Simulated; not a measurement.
# Simulated STM of Au(110)-(3x1)-Tl surface alloy, part 2 of 2

What would an STM show on Au(110)-(3x1)-Tl surface alloy at several biases?

Plane-wave DFT, PBEsol, built-in PAW (the session's first sound run).

So far, work function, upper face (eV): step 2 (relaxing the slab) 4.49.

## (3) Images and spectra (continued)

Band density in the cb plane at fractional x = 0.000, with atoms of Au and Tl within 0.2 Å of it.

Ten steps, logarithmic in the rise over the least value, from '0' (0.00 Å⁻³) to '9' (0.17 Å⁻³), each cell a mean:
```
24677897634789987436898875421110000000000000
23566785433567765334677765321110000000000000
23455554333345544334555554321110000000000000
12344444332334443333445554321110000000000000
12345554332345554333445555432110000000000000
12345675433357765433345566542111000000000000
12445785432368975433334446543211000000000000
12444786432358974443234035543211000000000000
12445785432468875433335456543211000000000000
12345665433356765433345566532111000000000000
12345554332344444333445555432110000000000000
22344444322334443333455544321110000000000000
23455564333445554334566554321110000000000000
24566785433568875335677765321110000000000000
24678898634789997437898875421110000000000000
34678998744799997447998875421100000000000000
24566886534678875346787665321100000000000000
23555665433456654335665554321100000000000000
23455554333344443333444443221100000000000000
23455554433344443333444443321100000000000000
23555675433456654335665554321100000000000000
24576886534678876447887765321100000000000000
34688999744799997447998875421110000000000000
```
Columns run along c (16.0 Å, from fractional 0.28 to 0.97 of the cell), rows up along b (8.7 Å). Atoms in or near the plane, at fractional coordinates: Au at (0.37, 0.00), Au at (0.37, 0.33), Au at (0.37, 0.67), Au at (0.49, 0.00), Au at (0.49, 0.33), Au at (0.49, 0.67), Au at (0.61, 0.00), Au at (0.61, 0.33), Tl at (0.64, 0.67).

By hand: a state at energy E under a flat barrier decays with κ = 0.512 √(barrier in eV) Å⁻¹. For the window at +0.05 V the mean barrier is 4.47 − (+0.03) = 4.45 eV, so κ = 1.08 Å⁻¹ for states at the zone centre; the fit gives 1.34 Å⁻¹. It is larger, as for states with momentum along the surface, which decay faster.

Over the biases and setpoints the corrugation runs from 0.55 to 1.5 Å.

## (4) Another functional: hamiltonian.xc = "lda"

This step: plane-wave DFT, LDA, built-in PAW; Tersoff-Hamann images, but for the change named below.

The geometry is kept and the functional is LDA; other changes against the main runs: but for the change named below files.

The input, input.yaml:

```yaml
crystal:
  lattice:
    - [4.08, 0.0, 0.0]
    - [0.0, 8.6549870017, 0.0]
    - [0.0, 0.0, 23.2139913345]
  atoms:
    - { symbol: Au, position: [0.0, 1.7e-09, 0.3661584894] }
    - { symbol: Au, position: [0.0, 0.3333333317, 0.3661584894] }
    - { symbol: Au, position: [0.0, 0.6666666667, 0.3661584894] }
    - { symbol: Au, position: [0.5, 0.1666666667, 0.4282976456] }
    - { symbol: Au, position: [0.5, 0.5000000017, 0.4282976456] }
    - { symbol: Au, position: [0.5, 0.8333333317, 0.4282976456] }
    - { symbol: Au, position: [0.0, -0.0001980375, 0.4887413816] }
    - { symbol: Au, position: [0.0, 0.3335313709, 0.4887413816] }
    - { symbol: Au, position: [0.0, 0.6666666667, 0.4931456182] }
    - { symbol: Au, position: [0.5, 0.1666666667, 0.5554650502] }
    - { symbol: Au, position: [0.5, 0.5011379419, 0.5554766716] }
    - { symbol: Au, position: [0.5, 0.8321953915, 0.5554766716] }
    - { symbol: Au, position: [0.0, 0.0010984159, 0.6095772348] }
    - { symbol: Au, position: [0.0, 0.3322349174, 0.6095772348] }
    - { symbol: Tl, position: [0.0, 0.6666666667, 0.6354892347] }
kpoints:
  mp_grid: { grid: [14, 8, 1] }
hamiltonian:
  xc: lda
scf:
  occupations: { method: fermi_dirac, width: 0.05 }
  convergence: { dr2_threshold: 1.0e-09 }
  n_extra_bands: 30
efield:
  axis: 3
  dipole_correction: true
  ramp_position: 0.97
  ramp_width: 0.06
output:
  band_densities: [{ e_range: [-0.4, 0] }, { e_range: [0, 0.4] }]
  write_potential: true
  write_density: true
  volumetric_format: npy
```

Launch:

```console
dft run input.yaml --threads 4 --pin off --max-ram 12288MiB --backend cpu --events-out ev --progress --plain --runs-dir out
```

Elapsed: 4.6 min, on 4 threads of Arm Neoverse V1, shared host; peak memory 6.6 GiB; 18 min of CPU time.

This step gave:

* energy at zero smearing: -191250.1779 eV
* work function, upper face: 4.741 eV
* work function, lower face: 5.347 eV
* dipole along the normal: 0.1182 e·Å
* decay constant at -0.4 V: 1.224 Å⁻¹
* decay constant at +0.4 V: 1.127 Å⁻¹
* step between the vacuum levels: -0.6058 eV

Tip height over the top atom over a1 and a2. Constant current at the density 3.928e-05 e/Å^3, sample bias -0.4 V.

Values in Å, 12 rows by 16 columns, each cell a mean:
```
2.86 2.85 2.83 2.78 2.73 2.68 2.62 2.59 2.58 2.60 2.65 2.70 2.76 2.81 2.84 2.86
3.10 3.08 3.06 3.01 2.96 2.91 2.85 2.82 2.81 2.83 2.88 2.93 2.99 3.04 3.07 3.09
3.35 3.34 3.31 3.27 3.22 3.17 3.11 3.07 3.06 3.09 3.14 3.19 3.25 3.29 3.33 3.35
3.47 3.46 3.43 3.39 3.34 3.29 3.23 3.20 3.19 3.21 3.26 3.31 3.37 3.41 3.45 3.47
3.44 3.43 3.40 3.36 3.31 3.25 3.20 3.16 3.15 3.18 3.22 3.28 3.34 3.38 3.42 3.44
3.27 3.25 3.23 3.18 3.13 3.08 3.02 2.98 2.98 3.00 3.05 3.10 3.16 3.21 3.24 3.26
2.99 2.98 2.95 2.91 2.86 2.80 2.75 2.71 2.70 2.73 2.77 2.83 2.88 2.93 2.96 2.98
2.80 2.79 2.76 2.72 2.66 2.61 2.55 2.51 2.50 2.53 2.58 2.63 2.69 2.74 2.77 2.79
2.65 2.64 2.60 2.56 2.50 2.43 2.36 2.31 2.30 2.33 2.39 2.46 2.53 2.58 2.62 2.64
2.52 2.51 2.47 2.42 2.35 2.27 2.19 2.13 2.11 2.15 2.23 2.31 2.39 2.45 2.49 2.52
2.57 2.55 2.52 2.47 2.40 2.32 2.25 2.19 2.18 2.21 2.28 2.36 2.43 2.49 2.54 2.56
2.71 2.69 2.67 2.62 2.56 2.50 2.44 2.39 2.38 2.41 2.47 2.53 2.59 2.64 2.68 2.70
```
Columns: a1 from 0 to 0.967; rows upwards: a2 from 0 to 0.967.

Tip height over the top atom over a1 and a2. Constant current at the density 7.525e-05 e/Å^3, sample bias +0.4 V.

Ten even steps from '0' (2.25 Å) to '9' (3.48 Å), each cell a mean:
```
444444433332222222223333444444
555555444433332223333444455555
666666655544444444444555666666
887777776666555555566667777778
888888887776666666667778888888
999999888877777777777888899999
999999998888777777788889999999
999999998888777777788889999999
999999888877777777777888899999
888888877776666666667777888888
777777776665555555556667777777
666666555544443334444555566666
555555444433332223333444455555
444444433322222222222333444444
443333332221111111112223333334
333333222211100000111222233333
333322221111000000011112222333
332222221110000000001112222223
332222221110000000001112222223
333322222111000000011122222333
333333222211110001111222233333
444333332221111111112223333344
```
Columns: a1 from 0 to 0.967; rows upwards: a2 from 0 to 0.967.

The work function comes to 4.74 eV, +0.27 eV from the first level.

## (5) Another functional: hamiltonian.xc = "rpbe"

This step: plane-wave DFT, RPBE, built-in PAW; Tersoff-Hamann images, but for the change named below.

The geometry is kept and the functional is RPBE; other changes against the main runs: but for the change named below files.

Edit input.yaml of step 4 so:

```diff
@@ -24,3 +24,3 @@
 hamiltonian:
-  xc: lda
+  xc: rpbe
 scf:
```

Run time: 4.6 min. Hardware: 4 threads; peak memory 6.6 GiB.

This step gave:

```yaml
energy_at_zero_smearing: -195744.8860 eV
work_function_upper_face: 4.194 eV
work_function_lower_face: 4.762 eV
dipole_along_the_normal: 0.1109 e·Å
decay_constant_at_minus_0p4_v: 1.132 Å⁻¹
decay_constant_at_plus_0p4_v: 1.038 Å⁻¹
step_between_the_vacuum_levels: -0.5682 eV
```

Tip height over the top atom over a1 and a2. Constant current at the density 5.135e-05 e/Å^3, sample bias -0.4 V.

Values in Å, 12 rows by 16 columns, each cell a mean:
```
2.87 2.86 2.83 2.78 2.72 2.66 2.59 2.54 2.53 2.56 2.62 2.69 2.75 2.81 2.85 2.87
3.12 3.11 3.08 3.03 2.97 2.90 2.83 2.78 2.77 2.80 2.86 2.93 3.00 3.05 3.09 3.12
3.38 3.37 3.34 3.30 3.24 3.17 3.11 3.06 3.05 3.08 3.14 3.21 3.27 3.32 3.36 3.38
3.50 3.49 3.46 3.42 3.36 3.30 3.24 3.20 3.19 3.21 3.27 3.33 3.39 3.44 3.48 3.50
3.47 3.46 3.43 3.39 3.33 3.27 3.21 3.16 3.15 3.18 3.23 3.30 3.36 3.41 3.44 3.47
3.29 3.28 3.25 3.21 3.15 3.08 3.01 2.97 2.95 2.99 3.04 3.11 3.18 3.23 3.27 3.29
3.01 2.99 2.96 2.92 2.86 2.79 2.72 2.67 2.66 2.69 2.75 2.82 2.89 2.94 2.98 3.00
2.80 2.79 2.76 2.71 2.65 2.58 2.51 2.46 2.45 2.48 2.54 2.61 2.68 2.73 2.77 2.80
2.64 2.63 2.59 2.54 2.47 2.39 2.31 2.25 2.23 2.27 2.35 2.43 2.51 2.57 2.61 2.64
2.51 2.49 2.46 2.40 2.32 2.23 2.13 2.05 2.03 2.08 2.17 2.27 2.36 2.43 2.48 2.51
2.55 2.54 2.50 2.45 2.37 2.28 2.19 2.12 2.10 2.15 2.23 2.33 2.41 2.48 2.52 2.55
2.70 2.69 2.66 2.61 2.54 2.47 2.39 2.34 2.32 2.36 2.43 2.50 2.57 2.63 2.67 2.70
```
Columns: a1 from 0 to 0.967; rows upwards: a2 from 0 to 0.967.

Tip height over the top atom over a1 and a2. Constant current at the density 1.053e-04 e/Å^3, sample bias +0.4 V.

Values in Å, 12 rows by 16 columns, each cell a mean:
```
2.88 2.86 2.83 2.78 2.72 2.65 2.58 2.53 2.51 2.55 2.61 2.68 2.75 2.81 2.85 2.87
3.13 3.11 3.08 3.04 2.97 2.90 2.84 2.78 2.77 2.81 2.87 2.94 3.00 3.06 3.10 3.12
3.38 3.37 3.34 3.30 3.24 3.18 3.11 3.07 3.06 3.09 3.14 3.21 3.27 3.32 3.36 3.38
3.50 3.48 3.46 3.41 3.36 3.30 3.24 3.20 3.19 3.22 3.27 3.33 3.39 3.44 3.47 3.49
3.47 3.45 3.43 3.38 3.33 3.27 3.21 3.16 3.15 3.18 3.23 3.30 3.35 3.40 3.44 3.46
3.30 3.28 3.25 3.21 3.15 3.08 3.02 2.97 2.96 2.99 3.05 3.12 3.18 3.23 3.27 3.29
3.02 3.00 2.97 2.92 2.86 2.79 2.72 2.67 2.65 2.69 2.75 2.82 2.89 2.95 2.99 3.01
2.80 2.79 2.76 2.71 2.65 2.57 2.50 2.45 2.44 2.47 2.53 2.61 2.68 2.73 2.77 2.80
2.68 2.66 2.63 2.58 2.51 2.44 2.36 2.30 2.29 2.32 2.39 2.47 2.54 2.60 2.65 2.67
2.61 2.59 2.56 2.51 2.44 2.35 2.27 2.21 2.19 2.23 2.31 2.39 2.47 2.53 2.58 2.60
2.63 2.61 2.58 2.53 2.46 2.38 2.30 2.24 2.22 2.26 2.34 2.42 2.49 2.55 2.60 2.62
2.72 2.70 2.67 2.62 2.56 2.48 2.41 2.35 2.34 2.38 2.44 2.52 2.59 2.65 2.69 2.71
```
Columns: a1 from 0 to 0.967; rows upwards: a2 from 0 to 0.967.

The work function comes to 4.19 eV, -0.28 eV from the first level.

## (6) Varying the input

This step: plane-wave DFT, PBEsol, built-in PAW; Tersoff-Hamann images.

A run with a changed input: it repeats the earlier run that gave the images with kpoints.mp_grid.grid from [14, 8, 1] to [4, 2, 1]; its output block differs too.

Edit input.yaml of step 5 so:

```diff
@@ -22,5 +22,5 @@
 kpoints:
-  mp_grid: { grid: [14, 8, 1] }
+  mp_grid: { grid: [4, 2, 1] }
 hamiltonian:
-  xc: rpbe
+  xc: pbesol
 scf:
```

Elapsed: 33 s, on 4 threads; peak memory 2.5 GiB; 2 min of CPU time.

```csv
quantity,this run,earlier run,difference
"work function, upper face (eV)",4.496,4.474,0.022
"work function, lower face (eV)",5.062,5.054,0.0082
dipole along the normal (e·Å),0.1105,0.1131,-0.0027
decay constant at -0.4 V (Å⁻¹),1.256,1.185,0.071
"corrugation at -0.4 V, setpoint from 3 Å (Å)",1.977,1.445,0.53
decay constant at +0.4 V (Å⁻¹),1.070,1.087,-0.016
"corrugation at +0.4 V, setpoint from 3 Å (Å)",1.263,1.299,-0.036
```

What moves beyond 0.01 in its unit (for the dipole 0.5 % and 5e-5 e·Å, for corrugations under 0.1 Å a tenth of their size): corrugation at -0.4 V, setpoint from 3 Å (+0.532 Å), decay constant at -0.4 V (+0.0715 Å⁻¹), dipole along the normal (-0.00266 e·Å), corrugation at +0.4 V, setpoint from 3 Å (-0.0357 Å) and work function, upper face (+0.0218 eV), among others.

The change shows in the results, which are not taken further.

## (7) The same run with other settings: basis.xc_grid = 1

Another changed input: it repeats the earlier run that gave the images with basis.xc_grid to 1; its output block differs too.

Edit input.yaml of step 6 so:

```diff
@@ -22,3 +22,3 @@
 kpoints:
-  mp_grid: { grid: [4, 2, 1] }
+  mp_grid: { grid: [14, 8, 1] }
 hamiltonian:
@@ -39 +39,3 @@
   volumetric_format: npy
+basis:
+  xc_grid: 1
```

Wall time 4.5 min (4 threads); peak memory 6.6 GiB; 18 min of CPU time.

This step gave:

| Item | Value |
| --- | --- |
| energy at zero smearing | -193390.2199 eV |
| work function, upper face | 4.474 eV |
| work function, lower face | 5.054 eV |
| dipole along the normal | 0.1131 e·Å |
| decay constant at -0.4 V | 1.185 Å⁻¹ |
| decay constant at +0.4 V | 1.087 Å⁻¹ |
| step between the vacuum levels | -0.5797 eV |

Tip height over the top atom over a1 and a2. Constant current at the density 3.999e-05 e/Å^3, sample bias -0.4 V.

Ten even steps from '0' (2.07 Å) to '9' (3.49 Å), each cell a mean:
```
555554444433333333333444445555
555555555444443334444455555555
666666666555544444555566666666
888877777666666566666677777888
998888888777776667777788888889
999999988888777777788888999999
999999999888887778888899999999
999999999888887778888899999999
999999988888777777788888999999
888888888777766666777788888888
888777777666665556666677777788
666666665555544444555556666666
555555554444433333444445555555
555544444433333333333444444555
444444433332222222223333444444
444333333222111111122233333344
333333222211100000111222233333
332222221110000000001112222223
332222221110000000001112222223
333333222211100000111222233333
444333333222111111122233333344
444444433332222222223333444444
```
Columns: a1 from 0 to 0.967; rows upwards: a2 from 0 to 0.967.

Tip height over the top atom over a1 and a2. Constant current at the density 7.946e-05 e/Å^3, sample bias +0.4 V.

Ten even steps from '_' (2.21 Å) to '@' (3.50 Å), each cell a mean:
```
==============--------::::::::::::::::::--------============
++++++++++++========--------::::::--------========++++++++++
**************++++++======================++++++************
%%%%############********++++++++++++++********############%%
%%%%%%%%%%%%%%%%########**************########%%%%%%%%%%%%%%
@@@@@@@@@@@@@@%%%%%%%%##################%%%%%%%%@@@@@@@@@@@@
@@@@@@@@@@@@@@@@%%%%%%%%##############%%%%%%%%@@@@@@@@@@@@@@
@@@@@@@@@@@@@@@@%%%%%%%%##############%%%%%%%%@@@@@@@@@@@@@@
@@@@@@@@@@@@%%%%%%%%######################%%%%%%%%@@@@@@@@@@
%%%%%%%%%%%%%%%%######******************######%%%%%%%%%%%%%%
%%##############******++++++++++++++++++******##############
************++++++++========------========++++++++**********
++++++++++++========--------::::::--------========++++++++++
==============------::::::::::::::::::::::------============
======----------::::::..................::::::----------====
------------::::::::........______........::::::::----------
--------::::::::::......______________......::::::::::------
----::::::::::::......__________________......::::::::::::--
----::::::::::::......__________________......::::::::::::--
--------::::::::::......______________......::::::::::------
------------::::::::........______........::::::::----------
======----------::::::::..............::::::::----------====
```
Columns: a1 from 0 to 0.967; rows upwards: a2 from 0 to 0.967.

```csv
quantity,this run,earlier run,difference
"work function, upper face (eV)",4.474,4.474,6.1e-12
"work function, lower face (eV)",5.054,5.054,-3.9e-12
dipole along the normal (e·Å),0.1131,0.1131,-1.9e-12
decay constant at -0.4 V (Å⁻¹),1.185,1.185,1.5e-13
"corrugation at -0.4 V, setpoint from 3 Å (Å)",1.445,1.445,2.9e-12
decay constant at +0.4 V (Å⁻¹),1.087,1.087,3.4e-12
"corrugation at +0.4 V, setpoint from 3 Å (Å)",1.299,1.299,2.6e-12
```

Nothing in the table moves by 0.01 in its unit (for the dipole 0.5 % and 5e-5 e·Å).

## (8) Outcome

* work function: 4.47 eV
* filled states, sample bias -0.05 V, setpoint the mean density at 3 Å: corrugation 1.4 Å, highest over Tl
* filled states, sample bias -0.05 V, setpoint the mean density at 4.5 Å: corrugation 1.0 Å, highest over Tl
* filled states, sample bias -0.4 V, setpoint the mean density at 3 Å: corrugation 1.4 Å, highest over Tl
* filled states, sample bias -0.4 V, setpoint the mean density at 4.5 Å: corrugation 1.1 Å, highest over Tl
* filled states, sample bias -1.2 V, setpoint the mean density at 3 Å: corrugation 0.81 Å, highest over Tl
* filled states, sample bias -1.2 V, setpoint the mean density at 4.5 Å: corrugation 0.55 Å, highest over Tl
* empty states, sample bias +0.05 V, setpoint the mean density at 3 Å: corrugation 1.5 Å, highest over Tl
* empty states, sample bias +0.05 V, setpoint the mean density at 4.5 Å: corrugation 1.5 Å, highest over Tl
* empty states, sample bias +0.4 V, setpoint the mean density at 3 Å: corrugation 1.3 Å, highest over Tl
* empty states, sample bias +0.4 V, setpoint the mean density at 4.5 Å: corrugation 0.90 Å, highest over Tl
* empty states, sample bias +1.2 V, setpoint the mean density at 3 Å: corrugation 1.1 Å, highest over Tl
* empty states, sample bias +1.2 V, setpoint the mean density at 4.5 Å: corrugation 0.66 Å, highest over Tl

**Reading.** The bright spots lie over Tl in the filled states and over Tl in the empty states, with corrugations from 0.55 to 1.5 Å. Between 3 and 5 Å the density falls as exp(−2κz) with κ from 1.07 to 1.34 Å⁻¹, so the current drops by a factor of 8.6 to 14 per ångström. Windows of 0.1 eV or less hold few states of the mesh, so their images are sensitive to sampling. The Tersoff-Hamann model takes an s-wave tip and leaves out forces between tip and sample. The in-plane cell was held at the value typed in, not relaxed. Spin-orbit coupling is left out, which matters for the bands of elements this heavy.

[Logs are printed without paths, hosts, clocks, repeated set-up lines and the standing remarks that a program may print on its own settings, such as how far it seeks lower states.]

[Hosts, paths, dates, database ids (printed as entryN), source tags and the programs' standing remarks are cut or masked in the printed files.]
